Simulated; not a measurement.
**λ, α²F and ρ(T) of HfB4Mo (HfMoB4, AlB2-type layers in turn)**

Aim: how strongly do electrons couple to phonons in HfB4Mo (HfMoB4, AlB2-type layers in turn), and what resistivity does that give?

Main program and level: unnamed code; DFT PBEsol, scalar-relativistic, plane waves, PAW.

The structure was built from a prototype and need not be the compound's stable phase.

## 1. Starting point

The structure is hexagonal, space group P6/mmm (No. 191). Conventional cell: a = 3.090 Å, b = 3.090 Å, c = 6.550 Å, α = 90.00°, β = 90.00°, γ = 120.00°. Hf has 12 B at 2.42 Å nearest. Mo has 12 B at 2.42 Å nearest. B has 3 B at 1.78 Å and 3 Hf at 2.42 Å and 3 Mo at 2.42 Å nearest. Farther neighbours are not listed.

Structure file:

```cif
data_structure
_symmetry_space_group_name_H-M 'P 1'
_symmetry_Int_Tables_number 1
_cell_length_a 3.0900
_cell_length_b 3.0900
_cell_length_c 6.5500
_cell_angle_alpha 90.000
_cell_angle_beta 90.000
_cell_angle_gamma 120.000
_cell_volume 54.16
loop_
_atom_site_label
_atom_site_type_symbol
_atom_site_fract_x
_atom_site_fract_y
_atom_site_fract_z
_atom_site_occupancy
Hf1 Hf 0.00000 0.00000 0.00000 1
Mo2 Mo 0.00000 0.00000 0.50000 1
B3 B 0.33333 0.66667 0.25000 1
B4 B 0.66667 0.33333 0.25000 1
B5 B 0.33333 0.66667 0.75000 1
B6 B 0.66667 0.33333 0.75000 1
```

## 2. Relaxing cell and atoms

The structure is brought to rest under this functional.

Contents of input.yaml:

```yaml
crystal:
  lattice:
    - [3.09, 0.0, 0.0]
    - [-1.545, 2.67602, 0.0]
    - [0.0, 0.0, 6.55]
  atoms:
    - { symbol: Hf, position: [0.0, 0.0, 0.0] }
    - { symbol: Mo, position: [0.0, 0.0, 0.5] }
    - { symbol: B, position: [0.33333333, 0.66666667, 0.25] }
    - { symbol: B, position: [0.66666667, 0.33333333, 0.25] }
    - { symbol: B, position: [0.33333333, 0.66666667, 0.75] }
    - { symbol: B, position: [0.66666667, 0.33333333, 0.75] }
kpoints:
  mp_grid: { grid: [9, 9, 4] }
hamiltonian:
  xc: pbesol
scf:
  occupations: { method: gaussian, width: 0.1 }
output:
  forces: true
  stress: true
  eigenvalues: true
relax:
  adjacent_minimum: "off"
  f_tol: 0.005
  max_steps: 80
  cell: { stress_tol: 0.05 }
```

The run is started by

```bash
dft run input.yaml --threads 4 --pin off --max-ram 16384MiB --backend cpu --events-out ev --progress --plain --runs-dir out
```

Numbers of over 12 decimals in the logs are rounded to 6 here.

The program printed:

```text
Engine: dft, aarch64-unknown-linux-gnu
Pseudopotentials: kind: paw
Pseudopotential: Hf, paw, valence charge 26, recommended cutoff 420 eV (normal), Hf.paw
Pseudopotential: Mo, paw, valence charge 14, recommended cutoff 420 eV (normal), Mo.paw
Pseudopotential: B, paw, valence charge 3, recommended cutoff 420 eV (normal), B.paw
Functional definition: PBEsol
  exchange = pbesol_x
  correlation = pbesol_c
Crystal: 6 atoms, lattice volume = 54.161 Å³
Basis set: ecut = 420 eV, 1041 PW (Γ), exchange–correlation on 48×48×90 points (8 copies of the dense FFT grid, shifted against one another)
Bands: 32, of which v1, the nominal top of the filled ones, is band 26 counted from 1 (25 counted from 0)
Symmetry: 24 space group operations
Space group: P6/mmm (ITA 191), of the structure as read, at distance tolerance 3.8e-5 Å
k-points: 36 of 324
Non-local potential: Hf, projectors of the file, l = 0: 3, l = 1: 2, l = 2: 2, l = 3: 3
Non-local potential: Mo, projectors of the file, l = 0: 3, l = 1: 2, l = 2: 2, l = 3: 1
Non-local potential: B, projectors of the file, l = 0: 2, l = 1: 2, l = 2: 1
PAW form: soft (Blöchl's): semilocal exchange-correlation on the pseudo side does not see the compensation charge
PAW frozen core: Hf, regenerated for the run's functional, and the local potential with it (the file was generated under x = pbe(κ = 0.804, μ = 0.219515), c = pbe(β = 0.066725))
PAW frozen core: Mo, regenerated for the run's functional, and the local potential with it (the file was generated under x = pbe(κ = 0.804, μ = 0.219515), c = pbe(β = 0.066725))
PAW frozen core: B, regenerated for the run's functional, and the local potential with it (the file was generated under x = pbe(κ = 0.804, μ = 0.219515), c = pbe(β = 0.066725))
PAW one-centre angular grid: Hf, 590 points (default); XC on 64 Gauss nodes
PAW one-centre angular grid: Mo, 590 points (default); XC on 64 Gauss nodes
PAW one-centre angular grid: B, 110 points (default); XC on 64 Gauss nodes
Initial density: superposition of atomic densities (neutral atoms: chi_scale 0, normalization atom), corrected by the library's trained network
Initial wavefunctions: pseudopotential atomic-orbital guess
Functional: x = pbesol(κ = 0.804, μ = 0.123457), c = pbesol(β = 0.046)
SCF iter   1: F=—  HF=-21110.323881 eV  |F-HF|=—  |Δ(HF+E_count)|=         —  Δρ=5.88e-3  dr2=5.17e-2  ethr=1.77e-3  ⟨swp⟩=5.5  Hψ=4296  notcnv=0
preconditioner: auto → Kerker (q_TF=auto, 2.710 Å⁻¹)  [metal: Δε(μ)=0.031 eV  Ē_g=14.088 eV  σ=0.100 eV  W_gap=0.17  n_scr=22 (ndim 8)  ℏωp=32.7 eV  f_vac=0.000  D(μ)=2.12/eV (n_scr^D=22)]
SCF iter   2: F=—  HF=-21110.319405 eV  |F-HF|=—  |Δ(HF+E_count)|=   4.48e-3  Δρ=3.57e-3  dr2=2.35e-2  ethr=9.94e-5  ⟨swp⟩=1.0  Hψ=1440  notcnv=0
SCF iter   3: F=—  HF=-21110.316561 eV  |F-HF|=—  |Δ(HF+E_count)|=   2.84e-3  Δρ=9.10e-4  dr2=8.41e-4  ethr=4.53e-5  ⟨swp⟩=2.1  Hψ=1667  notcnv=0  defer=1
SCF iter   4: F=—  HF=-21110.315650 eV  |F-HF|=—  |Δ(HF+E_count)|=   9.11e-4  Δρ=4.90e-4  dr2=2.34e-4  ethr=1.62e-6  ⟨swp⟩=2.1  Hψ=2054  notcnv=0
SCF iter   5: F=—  HF=-21110.315583 eV  |F-HF|=—  |Δ(HF+E_count)|=   6.64e-5  Δρ=1.19e-4  dr2=1.60e-5  ethr=4.51e-7  ⟨swp⟩=2.1  Hψ=1819  notcnv=0  defer=1
SCF iter   6: F=—  HF=-21110.315582 eV  |F-HF|=—  |Δ(HF+E_count)|=   1.73e-6  Δρ=3.68e-5  dr2=1.43e-6  ethr=3.07e-8  ⟨swp⟩=2.0  Hψ=1975  notcnv=0  defer=1
SCF iter   7: F=-21110.315581 eV  HF=-21110.315581 eV  |F-HF|=9.04e-9  |Δ(HF+E_count)|=   4.51e-7  Δρ=8.18e-6  dr2=2.28e-8  ethr=1.92e-10  ⟨swp⟩=6.5  Hψ=5300  notcnv=0
SCF 1 converged in 7 iterations: F = -21110.315581 eV  dr2 = 2.28e-8
  greatest PAW one-centre occupation: 0.999 electrons in one spin orbital (limit 2), on the Mo atom at site 1 (counted from 0), in its partial waves of l = 0
relax step   1: F+E_penalty+E_count = -21110.31558108 eV  Δ(F+E_penalty+E_count) = +0.000e0 eV  max|allowed force component| = 5.965e-1 eV/Å  Δτ_max = 0.0000 Å  P = +3.794 GPa  Ω = 54.161 Å³  (7 SCF iters, dr2 threshold 1.00e-7 eV, accepted)
Crystal: 6 atoms, lattice volume = 55.053 Å³
Basis set: ecut = 420 eV, 1055 PW (Γ), exchange–correlation on 48×48×90 points (8 copies of the dense FFT grid, shifted against one another)
Initial density: handed on by an earlier stage of this run
Initial wavefunctions: those handed on with the density
iter 1 solved again at ethr=1.08e-3 eV; its pass at ethr=3.10e-3 eV (dr2=5.63e-1 eV) is discarded
SCF iter   1: F=—  HF=-21110.434914 eV  |F-HF|=—  |Δ(HF+E_count)|=         —  Δρ=1.27e-2  dr2=5.68e-1  ethr=1.08e-3  ⟨swp⟩=1.0  Hψ=5725  notcnv=0
preconditioner: auto → Kerker (q_TF=auto, 2.702 Å⁻¹)  [metal: Δε(μ)=0.031 eV  Ē_g=13.969 eV  σ=0.100 eV  W_gap=0.17  n_scr=22 (ndim 8)  ℏωp=32.4 eV  f_vac=0.000  D(μ)=2.15/eV (n_scr^D=22)]
SCF iter   2: F=—  HF=-21110.399544 eV  |F-HF|=—  |Δ(HF+E_count)|=   3.54e-2  Δρ=7.90e-3  dr2=2.46e-1  ethr=1.08e-3  ⟨swp⟩=1.0  Hψ=1152  notcnv=0
SCF iter   3: F=—  HF=-21110.369786 eV  |F-HF|=—  |Δ(HF+E_count)|=   2.98e-2  Δρ=1.16e-3  dr2=3.29e-3  ethr=4.73e-4  ⟨swp⟩=2.1  Hψ=1473  notcnv=0  defer=1
SCF iter   4: F=—  HF=-21110.369411 eV  |F-HF|=—  |Δ(HF+E_count)|=   3.75e-4  Δρ=9.15e-4  dr2=4.16e-4  ethr=6.32e-6  ⟨swp⟩=2.0  Hψ=2114  notcnv=0  defer=1
SCF iter   5: F=—  HF=-21110.368907 eV  |F-HF|=—  |Δ(HF+E_count)|=   5.04e-4  Δρ=2.87e-4  dr2=5.01e-5  ethr=8.00e-7  ⟨swp⟩=2.0  Hψ=2070  notcnv=0  defer=1
SCF iter   6: F=—  HF=-21110.368871 eV  |F-HF|=—  |Δ(HF+E_count)|=   3.52e-5  Δρ=6.45e-5  dr2=3.46e-6  ethr=9.63e-8  ⟨swp⟩=2.0  Hψ=1745  notcnv=0  defer=1
SCF iter   7: F=-21110.368871 eV  HF=-21110.368871 eV  |F-HF|=3.59e-7  |Δ(HF+E_count)|=   2.78e-7  Δρ=1.82e-5  dr2=2.44e-7  ethr=1.15e-9  ⟨swp⟩=6.3  Hψ=5065  notcnv=0
SCF 2 converged in 7 iterations: F = -21110.368871 eV  dr2 = 2.44e-7
relax step   2: F+E_penalty+E_count = -21110.36887067 eV  Δ(F+E_penalty+E_count) = -5.329e-2 eV  max|allowed force component| = 2.029e-1 eV/Å  Δτ_max = 0.0601 Å  P = -0.930 GPa  Ω = 55.053 Å³  energy of the carried Pulay correction = -1.094e-3 eV  (7 SCF iters, dr2 threshold 6.00e-7 eV, accepted)
Crystal: 6 atoms, lattice volume = 54.861 Å³
iter 1 solved again at ethr=6.01e-5 eV; its pass at ethr=3.10e-3 eV (dr2=3.12e-2 eV) is discarded
SCF iter   1: F=—  HF=-21110.380674 eV  |F-HF|=—  |Δ(HF+E_count)|=         —  Δρ=3.05e-3  dr2=3.13e-2  ethr=6.01e-5  ⟨swp⟩=1.0  Hψ=4574  notcnv=0
preconditioner: auto → Kerker (q_TF=auto, 2.704 Å⁻¹)  [metal: Δε(μ)=0.100 eV  Ē_g=14.115 eV  σ=0.100 eV  W_gap=0.46  n_scr=22 (ndim 8)  ℏωp=32.5 eV  f_vac=0.000  D(μ)=1.75/eV (n_scr^D=10)]
SCF iter   2: F=—  HF=-21110.378712 eV  |F-HF|=—  |Δ(HF+E_count)|=   1.96e-3  Δρ=1.92e-3  dr2=1.38e-2  ethr=6.01e-5  ⟨swp⟩=1.0  Hψ=1152  notcnv=0
SCF iter   3: F=—  HF=-21110.377009 eV  |F-HF|=—  |Δ(HF+E_count)|=   1.70e-3  Δρ=3.16e-4  dr2=1.75e-4  ethr=2.66e-5  ⟨swp⟩=1.9  Hψ=1237  notcnv=0
SCF iter   4: F=—  HF=-21110.376957 eV  |F-HF|=—  |Δ(HF+E_count)|=   5.20e-5  Δρ=2.19e-4  dr2=2.92e-5  ethr=3.36e-7  ⟨swp⟩=2.0  Hψ=2085  notcnv=0
SCF iter   5: F=—  HF=-21110.376930 eV  |F-HF|=—  |Δ(HF+E_count)|=   2.76e-5  Δρ=7.46e-5  dr2=3.20e-6  ethr=5.61e-8  ⟨swp⟩=2.0  Hψ=1904  notcnv=0
SCF iter   6: F=-21110.376929 eV  HF=-21110.376929 eV  |F-HF|=4.83e-8  |Δ(HF+E_count)|=   9.41e-7  Δρ=1.44e-5  dr2=1.08e-7  ethr=1.15e-9  ⟨swp⟩=5.5  Hψ=4806  notcnv=0
SCF 3 converged in 6 iterations: F = -21110.376929 eV  dr2 = 1.08e-7
relax step   3: F+E_penalty+E_count = -21110.37692872 eV  Δ(F+E_penalty+E_count) = -8.058e-3 eV  max|allowed force component| = 5.185e-3 eV/Å  Δτ_max = 0.0153 Å  P = -0.092 GPa  Ω = 54.861 Å³  energy of the carried Pulay correction = -8.601e-4 eV  (6 SCF iters, dr2 threshold 6.00e-7 eV, accepted)
[...]
relax step   4: F+E_penalty+E_count = -21110.37696014 eV  Δ(F+E_penalty+E_count) = -3.142e-5 eV  max|allowed force component| = 3.848e-4 eV/Å  Δτ_max = 0.0004 Å  P = +0.003 GPa  Ω = 54.844 Å³  energy of the carried Pulay correction = -8.389e-4 eV  (5 SCF iters, dr2 threshold 3.43e-8 eV, accepted)
Initial wavefunctions: pseudopotential atomic-orbital guess (no wavefunctions were taken with the density)
iter 1 solved again at ethr=7.36e-8 eV; its pass at ethr=3.10e-3 eV (dr2=3.83e-5 eV) is discarded
SCF iter   1: F=—  HF=-21110.377802 eV  |F-HF|=—  |Δ(HF+E_count)|=         —  Δρ=6.94e-5  dr2=1.23e-7  ethr=7.36e-8  ⟨swp⟩=3.1  Hψ=7065  notcnv=0
preconditioner: auto → Kerker (q_TF=auto, 2.704 Å⁻¹)  [metal: Δε(μ)=0.092 eV  Ē_g=14.088 eV  σ=0.100 eV  W_gap=0.42  n_scr=22 (ndim 8)  ℏωp=32.5 eV  f_vac=0.000  D(μ)=1.63/eV (n_scr^D=4)]
SCF iter   2: F=—  HF=-21110.377788 eV  |F-HF|=—  |Δ(HF+E_count)|=   1.46e-5  Δρ=3.62e-5  dr2=5.75e-8  ethr=2.36e-10  ⟨swp⟩=2.0  Hψ=2078  notcnv=0
SCF iter   3: F=—  HF=-21110.377788 eV  |F-HF|=—  |Δ(HF+E_count)|=   8.45e-8  Δρ=1.82e-5  dr2=1.20e-8  ethr=1.11e-10  ⟨swp⟩=2.0  Hψ=1456  notcnv=0
SCF iter   4: F=—  HF=-21110.377788 eV  |F-HF|=—  |Δ(HF+E_count)|=   2.99e-8  Δρ=8.60e-7  dr2=7.53e-10  ethr=2.30e-11  ⟨swp⟩=2.2  Hψ=1746  notcnv=0
SCF iter   5: F=—  HF=-21110.377788 eV  |F-HF|=—  |Δ(HF+E_count)|=  7.28e-12  Δρ=5.25e-7  dr2=1.34e-10  ethr=1.45e-12  ⟨swp⟩=2.0  Hψ=1477  notcnv=0
SCF iter   6: F=-21110.377788 eV  HF=-21110.377788 eV  |F-HF|=3.64e-12  |Δ(HF+E_count)|=  7.28e-12  Δρ=1.14e-7  dr2=8.63e-12  ethr=1.00e-12  ⟨swp⟩=4.6  Hψ=4129  notcnv=0
SCF 5 converged in 6 iterations: F = -21110.377788 eV  dr2 = 8.63e-12
relax step   5: F+E_penalty+E_count = -21110.37778793 eV  Δ(F+E_penalty+E_count) = -8.278e-4 eV  max|allowed force component| = 4.035e-4 eV/Å  Δτ_max = 0.0000 Å  P = +0.019 GPa  Ω = 54.844 Å³  stress off target by 3.27e-2 GPa  SCF on the basis re-selected at this cell (its energy is not comparable with the rows above)  (6 SCF iters)
basis re-selected at this cell: Δ(F+E_penalty+E_count) = -8.278e-4 eV, ΔP = +0.016 GPa vs the last step (what re-selecting the basis moved, of the pressure what is left beyond the Pulay correction that the steps carried, after the strain that the cell walked since its last selection, with what the two solves' SCF thresholds leave and, on support functions, any second-order correction that the steps lacked; it is no m [...]
SCF converged after 6 iterations
Free energy (F): -21110.377788 eV
Harris-Foulkes:  -21110.377788 eV  (|F-HF|=3.64e-12)
Internal energy: -21110.369644 eV  (E = F + TS)
E sigma→0 (E₀):  -21110.373716 eV
Entropy (-TS):   -0.008144 eV (-1.357 meV/atom)
Fermi energy:    20.440493 eV
--- Per-component energies (eV) ---
  E_band       = 115.621988
  E_kinetic    = 1073.734549
  E_local      = -6754.422479  (includes V_loc(G=0)·N_el)
  E_nonlocal   = -1049.174342
  E_hartree    = 3119.887015
  E_xc         = -614.515335
  E_vxc        = -655.496782  (∫ρ·V_xc dr)
  E_paw        = -10254.245522  (= ΣΔE_a)
  E_vpaw       = 1261.206923  (= ΣTr[D̂ρ^β])
  E_aug_tail   = 0.000043  (compensation charges beyond the density's cutoff)
  E_ewald      = -6633.152808
  E_core_change = 1.519235  (= ΣΔE_core)
  E_smearing   = -0.008144  (= −TS)
  E_closure    = 0.000000  (closes the sum)
  Σ components = -21110.377788   (vs F -21110.377788, Δ=0.00e0)
--- Forces (eV/Å), atoms counted from 1 ---
  atom   1  Hf     0.00000000     0.00000000     0.00000000
  atom   2  Mo     0.00000000     0.00000000     0.00000000
  atom   3  B      0.00000000    -0.00000000     0.00040352
  atom   4  B     -0.00000000     0.00000000     0.00040352
  atom   5  B     -0.00000000    -0.00000000    -0.00040352
  atom   6  B     -0.00000000     0.00000000    -0.00040352
  max |Σ_I F_I| component: 3.70e-17 eV/Å
--- Stress (GPa, compression-positive) ---
        0.032674      -0.000000       0.000000
        0.000000       0.032674       0.000000
        0.000000       0.000000      -0.008781
  P = ⅓ Tr σ = 0.0189 GPa (0.189 kbar)
--- Band table (eV; the first three rows and the last of 36) ---
  k-point 0: bands = [... 22 lower, 18.4407, 18.4407, 18.7177, 18.7177, 19.6709, 19.6709, 21.5728, 22.8056, ... 2 higher]
  k-point 1: bands = [... 22 lower, 18.0149, 18.1903, 18.5889, 18.5889, 20.5980, 20.5980, 21.0367, 21.9313, ... 2 higher]
  k-point 2: bands = [... 22 lower, 17.5321, 18.7738, 18.7738, 18.9185, 20.3202, 21.3148, 21.3148, 21.4706, ... 2 higher]
  k-point 35: bands = [... 22 lower, 16.1059, 16.6538, 16.6538, 20.9212, 22.2333, 22.2333, 23.3202, 23.3202, ... 2 higher]
--- Relaxed structure (4 steps of the walk, 4 accepted, 1 SCFs on fresh bases) ---
  F+E_penalty+E_count = -21110.37778793 eV   max|allowed force component| = 4.035e-4 eV/Å   (the final SCF, on the basis selected at the relaxed cell)
  cell:  # Å, volume = 54.8438 Å³
    - [3.094585, 0.0, 0.0]
    - [-1.547293, 2.679989, 0.0]
    - [0.0, 0.0, 6.612895]
  atoms:
    - { symbol: Hf, position: [0, 0, 3.531243717001134e-19] }
    - { symbol: Mo, position: [0, 0, 0.500000] }
    - { symbol: B, position: [0.333333, 0.666667, 0.256770] }
    - { symbol: B, position: [0.666667, 0.333333, 0.256770] }
    - { symbol: B, position: [0.333333, 0.666667, 0.743230] }
    - { symbol: B, position: [0.666667, 0.333333, 0.743230] }
```

Elapsed: 4.9 s, on 4 threads of Arm Neoverse V2, shared host; peak memory 0.43 GiB.

Relaxation path:

```
step  energy less that of the first step (eV)  largest force component (eV/Å)  pressure (GPa)  volume (Å³)
   1                                   0.0000                          0.5965            3.79        54.16
   2                                  -0.0533                          0.2029           -0.93        55.05
   3                                  -0.0613                          0.0052           -0.09        54.86
   4                                  -0.0614                          0.0004            0.00        54.84
  5*                                  -0.0622                          0.0004            0.02        54.84
```

Relaxation steps marked * repeat the geometry before them on a plane-wave basis chosen anew for their cell, so energy and pressure can jump there.

Forces are held to the 24 operations that the run works with; a distortion that breaks them can't arise in this run.

```
conventional cell, symmetrised  before  after  change
                         a (Å)   3.090  3.095  +0.1 %
                         b (Å)   3.090  3.095  +0.1 %
                         c (Å)   6.550  6.613  +1.0 %
              volume (Å³/atom)    9.03   9.14  +1.3 %
```

The atoms that moved most (Å, as changes of fractional coordinates times the final cell):

```
atom     dx     dy      dz  length
  B6  0.000  0.000  -0.045   0.045
  B5  0.000  0.000  -0.045   0.045
  B4  0.000  0.000   0.045   0.045
  B3  0.000  0.000   0.045   0.045
```

Final coordinates:

```xyz
6
Lattice="3.0946 0.0000 0.0000 -1.5473 2.6800 0.0000 0.0000 0.0000 6.6129" Properties=species:S:1:pos:R:3 pbc="T T T"
Hf    0.0000    0.0000    0.0000
Mo    0.0000    0.0000    3.3064
B     0.0000    1.7867    1.6980
B     1.5473    0.8933    1.6980
B     0.0000    1.7867    4.9149
B     1.5473    0.8933    4.9149
```

Numbers from this step:

| Property | Result |
| --- | --- |
| pressure | 0.01886 GPa |
| volume per atom | 9.141 Å³ |
| metallic on mesh | yes |
| gap on the k-mesh | 0 eV |

The largest force is now 4.0e-4 eV/Å and the largest stress component 0.033 GPa.

## 3. Tight relaxation

Phonons are second derivatives about the minimum, so the remaining forces must be small: the thresholds are tightened.

Contents of input.yaml:

```yaml
crystal:
  lattice:
    - [3.0945852498, 0.0, 0.0]
    - [-1.5472926249, 2.6799894405, 0.0]
    - [0.0, 0.0, 6.6128950169]
  atoms:
    - { symbol: Hf, position: [0.0, 0.0, 0.0] }
    - { symbol: Mo, position: [0.0, 0.0, 0.5] }
    - { symbol: B, position: [0.3333333333, 0.6666666667, 0.2567695154] }
    - { symbol: B, position: [0.6666666667, 0.3333333333, 0.2567695154] }
    - { symbol: B, position: [0.3333333333, 0.6666666667, 0.7432304846] }
    - { symbol: B, position: [0.6666666667, 0.3333333333, 0.7432304846] }
kpoints:
  mp_grid: { grid: [12, 12, 4] }
hamiltonian:
  xc: pbesol
scf:
  occupations: { method: methfessel_paxton, width: 0.2 }
output:
  forces: true
  stress: true
  eigenvalues: true
relax:
  adjacent_minimum: "off"
  f_tol: 0.001
  max_steps: 60
  cell: { stress_tol: 0.01 }
```

The program printed:

```text
[the first part of the log is left out]
  E_closure    = 0.000000  (closes the sum)
  Σ components = -21110.368323   (vs F -21110.368323, Δ=0.00e0)
--- Forces (eV/Å), atoms counted from 1 ---
  atom   1  Hf     0.00000000     0.00000000     0.00000000
  atom   2  Mo     0.00000000    -0.00000000     0.00000000
  atom   3  B     -0.00000000    -0.00000000     0.00022533
  atom   4  B     -0.00000000    -0.00000000     0.00022533
  atom   5  B      0.00000000    -0.00000000    -0.00022533
[...]
--- Relaxed structure (5 steps of the walk, 5 accepted, 2 SCFs on fresh bases) ---
[...]
cell:  # Å, volume = 54.8157 Å³
    - [3.097355, 0, 0.0]
    - [-1.548678, 2.682389, 0.0]
    - [0.0, 0.0, 6.597695]
  atoms:
    - { symbol: Hf, position: [0, 0, 0] }
    - { symbol: Mo, position: [0, 0, 0.500000] }
    - { symbol: B, position: [0.333333, 0.666667, 0.257039] }
    - { symbol: B, position: [0.666667, 0.333333, 0.257039] }
    - { symbol: B, position: [0.333333, 0.666667, 0.742961] }
    - { symbol: B, position: [0.666667, 0.333333, 0.742961] }
[key lines of the parts left out:]
P = ⅓ Tr σ = 0.0010 GPa (0.010 kbar)
```

It took 8.9 s on 4 threads; peak memory 0.46 GiB.

Relaxation path:

```
step  energy less that of the first step (eV)  largest force component (eV/Å)  pressure (GPa)  volume (Å³)
   1                                   0.0000                          0.0231           -0.09        54.84
   2                                  -0.0005                          0.0049            0.18        54.78
   3                                  -0.0005                          0.0005            0.02        54.81
   4                                  -0.0005                          0.0001            0.00        54.82
   5                                  -0.0005                          0.0001            0.00        54.82
   6                                  -0.0005                          0.0002            0.00        54.82
   7                                  -0.0005                          0.0002            0.00        54.82
```

The log counts 2 steps on a newly chosen plane-wave basis, not all of them marked here; energy and pressure can jump at such steps.

```
conventional cell, symmetrised  before  after  change
                         a (Å)   3.095  3.097  +0.1 %
                         b (Å)   3.095  3.097  +0.1 %
                         c (Å)   6.613  6.598  -0.2 %
              volume (Å³/atom)    9.14   9.14  -0.1 %
```

The relaxed structure:

```cif
data_structure
_symmetry_space_group_name_H-M 'P 1'
_symmetry_Int_Tables_number 1
_cell_length_a 3.0974
_cell_length_b 3.0974
_cell_length_c 6.5977
_cell_angle_alpha 90.000
_cell_angle_beta 90.000
_cell_angle_gamma 120.000
_cell_volume 54.82
loop_
_atom_site_label
_atom_site_type_symbol
_atom_site_fract_x
_atom_site_fract_y
_atom_site_fract_z
_atom_site_occupancy
Hf1 Hf 0.00000 0.00000 0.00000 1
Mo2 Mo 0.00000 0.00000 0.50000 1
B3 B 0.33333 0.66667 0.25704 1
B4 B 0.66667 0.33333 0.25704 1
B5 B 0.33333 0.66667 0.74296 1
B6 B 0.66667 0.33333 0.74296 1
```

This step gave:

```yaml
pressure: 0.001046 GPa
volume_per_atom: 9.136 Å³
```

The largest force is now 2.3e-4 eV/Å and the largest stress component 0.0015 GPa, small enough for phonons.

(Part 1 of 5 ends here.)

[Logs are printed without paths, hosts, clocks, repeated set-up lines and the standing remarks that a program may print on its own settings, such as how far it seeks lower states.]

[Hosts, paths, dates, database ids (printed as entryN), source tags and the programs' standing remarks are cut or masked in the printed files.]
